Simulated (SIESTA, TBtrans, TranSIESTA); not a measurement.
# Transport through Mo chain with one Fe atom in line, part 4 of 4

Wanted: T(E) and the current-voltage curve of Mo chain with one Fe atom in line. The current runs along the third cell vector; the first and last atoms are layers of the leads.

SIESTA 5.4.2, TranSIESTA 5.4.2 and TBtrans 5.4.2; PBE, numerical atomic orbitals (SZP), PseudoDojo norm-conserving files converted to PSML; Green functions with half-infinite leads (the session's first sound run).

So far, conductance (G₀): step 4 (T(E) at 0 V) 3.63.

## 7. Self-consistent junction under bias

This step: PBE, numerical atomic orbitals (SZP), PseudoDojo norm-conserving files converted to PSML; open system by non-equilibrium Green functions (TranSIESTA 5.4.2).

The bias moves on to 0.4 V from the last converged density.

The input, DEV.fdf:

```
SystemLabel DEV
NumberOfAtoms 13
NumberOfSpecies 2
%block ChemicalSpeciesLabel
  1 42 Mo
  2 26 Fe
%endblock ChemicalSpeciesLabel
LatticeConstant 1.0 Ang
%block LatticeVectors
  9.000000 0.000000 0.000000
  0.000000 9.000000 0.000000
  0.000000 0.000000 29.200600
%endblock LatticeVectors
AtomicCoordinatesFormat Ang
%block AtomicCoordinatesAndAtomicSpecies
  4.500000 4.500000 1.125000 1
  4.500000 4.500000 3.375000 1
  4.500000 4.500000 5.625000 1
  4.500000 4.500000 7.875000 1
  4.500000 4.500000 10.125000 1
  4.500000 4.500000 12.375000 1
  4.500000 4.500000 14.600300 2
  4.500000 4.500000 16.825600 1
  4.500000 4.500000 19.075600 1
  4.500000 4.500000 21.325600 1
  4.500000 4.500000 23.575600 1
  4.500000 4.500000 25.825600 1
  4.500000 4.500000 28.075600 1
%endblock AtomicCoordinatesAndAtomicSpecies
%block DM.InitSpin
  7 3.00
%endblock DM.InitSpin
XC.Functional GGA
XC.Authors PBE
PAO.BasisSize SZP
PAO.EnergyShift 0.01 Ry
PAO.SplitNorm 0.15
Mesh.Cutoff 300 Ry
ElectronicTemperature 300 K
Spin polarized
MaxSCFIterations 120
SCF.MustConverge true
SCF.DM.Tolerance 0.002
SCF.H.Tolerance 0.03 eV
TS.SCF.DM.Tolerance 0.0001
TS.SCF.H.Tolerance 3.675e-04 Ry
SCF.Mixer.Method Pulay
SCF.Mixer.Weight 0.05
SCF.Mixer.History 4
WriteMullikenPop 1
%block kgrid.MonkhorstPack
  1 0 0 0.0
  0 1 0 0.0
  0 0 6 0.0
%endblock kgrid.MonkhorstPack
%block TS.Elecs
  Left
  Right
%endblock TS.Elecs
%block TS.Elec.Left
  HS ELEC.TSHS
  DM-init bulk
  chemical-potential Left
  semi-inf-direction -A3
  electrode-position 1
  bulk true
  Eta 0.0001 eV
  Out-of-core true
  tbt.Out-of-core false
%endblock TS.Elec.Left
%block TS.Elec.Right
  HS ELEC.TSHS
  DM-init bulk
  chemical-potential Right
  semi-inf-direction +A3
  electrode-position end -1
  bulk true
  Eta 0.0001 eV
  Out-of-core true
  tbt.Out-of-core false
%endblock TS.Elec.Right
%block TS.ChemPots
  Left
  Right
%endblock TS.ChemPots
%block TS.ChemPot.Left
  mu V/2
  contour.eq
    begin
      C-Left
      T-Left
    end
%endblock TS.ChemPot.Left
%block TS.Contour.C-Left
  part circle
  from -110.0 eV + V/2 to -10 kT + V/2
  points 40
  method g-legendre
%endblock TS.Contour.C-Left
%block TS.Contour.T-Left
  part tail
  from prev to inf
  points 10
  method g-fermi
%endblock TS.Contour.T-Left
%block TS.ChemPot.Right
  mu -V/2
  contour.eq
    begin
      C-Right
      T-Right
    end
%endblock TS.ChemPot.Right
%block TS.Contour.C-Right
  part circle
  from -110.0 eV - V/2 to -10 kT - V/2
  points 40
  method g-legendre
%endblock TS.Contour.C-Right
%block TS.Contour.T-Right
  part tail
  from prev to inf
  points 10
  method g-fermi
%endblock TS.Contour.T-Right
TS.Elecs.Neglect.Principal true
TS.Contours.Eq.Pole 2.5 eV
%block TS.Contours.nEq
  neq
%endblock TS.Contours.nEq
%block TS.Contour.nEq.neq
  part line
  from -|V|/2 - 5 kT to |V|/2 + 5 kT
  delta 0.02 eV
  method mid-rule
%endblock TS.Contour.nEq.neq
SaveElectrostaticPotential true
DM.UseSaveDM true
SolutionMethod transiesta
TS.Voltage 0.4 eV
TS.SCF.dQ.Converge false
TS.Contours.nEq.Eta 0.005 eV
```

On the command line:

```bash
> OMP_NUM_THREADS=1 mpirun -n 4 siesta DEV.fdf > main.scf0.4.out
```

Log:

```text
[set-up: chosen lines alone; mixer, timer, moment and ruler lines and repeats of a warning are left out throughout]
                           *  WELCOME TO SIESTA  *
reinit: Reading from file DEV.fdf
reinit: System Label: DEV
Semicore shell(s) with  8 electrons included in the valence for Mo
Semicore shell(s) with  8 electrons included in the valence for Fe
# WARNING: This information might be incomplete!
siesta: System type = chain
initatomlists: Number of atoms, orbitals, and projectors:     13   169   234
redata: Spin configuration                          = collinear
redata: Mesh Cutoff                                 =   300.0000 Ry
redata: Max. number of SCF Iter                     =      120
Total number of electrons:   184.000000
siesta: k-grid: Number of k-points = 4
ts: Voltage                                         =    0.4000 Volts
ts: Electronic temperature                          =  300.000000 K
ts: Solution method                                 =    BTD
ts:           >> Electrodes <<
ts: >> Left
ts:   Semi-infinite direction for electrode         = negative wrt. E3
ts:   Chemical shift                                =    0.200000 eV
ts:   Electronic temperature                        =  300.000000 K
ts:   Bulk H, S in electrode region                 =    T
ts: >> Right
ts:   Semi-infinite direction for electrode         = positive wrt. E3
ts:   Chemical shift                                =   -0.200000 eV
ts:   Electronic temperature                        =  300.000000 K
ts:   Bulk H, S in electrode region                 =    T
ts:            >> Residual contour <<
ts:    Number of poles                              =   16
ts:    Number of poles                              =   16
ts:          >> Equilibrium contour <<
ts:         >> non-Equilibrium contour <<
 Left principal cell is perfect!
 Right principal cell is perfect!
Attempting to read DM, EDM from TSDE file... Succeeded...
                     *  WELCOME TO TRANSIESTA  *
InitMesh: MESH = 96 x 96 x 320 = 2949120
InitMesh: Mesh cutoff (required, used) =   300.000   314.456 Ry
[...]
transiesta: Charge distribution, target =    184.00000
Total charge                  [Q]  :     93.42805     90.56245    183.99050
Device                        [D]  :     37.09364     34.02537
Left                          [E1] :    27.58132     27.58132
Left                 / device [C1] :     0.39459      0.47181
Right                         [E2] :    27.58132     27.58132
Right                / device [C2] :     0.35851      0.48396
Other                         [O]  :      0.41868      0.41868
Excess charge                [dQ]  : -9.49857E-03
ts-q:         D        E1        C1        E2        C2         dQ    Qup-Qdn
ts-q:    71.034    55.163     0.910    55.163     0.769 -0.124E+00  0.279E+01
[...]
iscf     Eharris(eV)        E_KS(eV)     FreeEng(eV)     dDmax    Ef(eV) dHmax(eV)
ts-scf:    1   -33026.659557   -33028.856565   -33028.856565  0.072851 -3.996620  3.764055
ts-q:    71.472    55.163     0.870    55.163     0.872  0.377E+00  0.287E+01
ts-scf:    2   -33031.033203   -33031.633882   -33031.633882  0.124174 -3.996620  6.687800
[... further lines left out ...]
ts-scf:  118   -33030.281639   -33030.281546   -33030.281546  0.001062 -3.996620  0.010235
ts-q:    71.127    55.163     0.874    55.163     0.825 -0.110E-01  0.281E+01
ts-scf:  119   -33030.281439   -33030.281491   -33030.281491  0.000387 -3.996620  0.010247
ts-q:    71.127    55.163     0.874    55.163     0.825 -0.110E-01  0.281E+01
ts-scf:  120   -33030.281331   -33030.281414   -33030.281414  0.000233 -3.996620  0.010162
SCF_NOT_CONV: SCF did not converge in maximum number of steps (required).
[...]
Stopping Program from Node:    0
```

Elapsed: 1.9 min, on 4 MPI ranks of Arm Neoverse V2, shared host; peak memory 1.2 GiB.

The run stopped without converging, so none of its numbers is a property of the system.

Under bias the cycle did not settle; smaller steps in voltage or gentler mixing are the usual cure. The sweep ends here.

## 8. Summary of results

| Item | Value |
| --- | --- |
| conductance, first run | 3.63 G₀ |

What this shows: The zero-bias conductance is 3.63 G0; for this first case no current-voltage curve was obtained, because fewer than two biased runs ended. The junction passes 60 % of what the lead's channels allow. Its spin polarisation (up − down)/(up + down) at the Fermi level is -27 %, and it runs from -29 to -25 % within 0.08 eV. The geometry stands as built, unrelaxed; at zero bias the first case bears forces up to 1.7 eV/Å on atoms away from the electrode layers. The leads are evenly spaced chains of single atoms, an idealisation: real ones can dimerise or buckle.

[Logs are printed without paths, hosts, clocks, repeated set-up lines and the standing remarks that a program may print on its own settings, such as how far it seeks lower states.]

[Hosts, paths, dates, database ids (printed as entryN), source tags and the programs' standing remarks are cut or masked in the printed files.]

[The hand estimate by Mott's formula is printed only where it lies within 25 % of the full integral.]
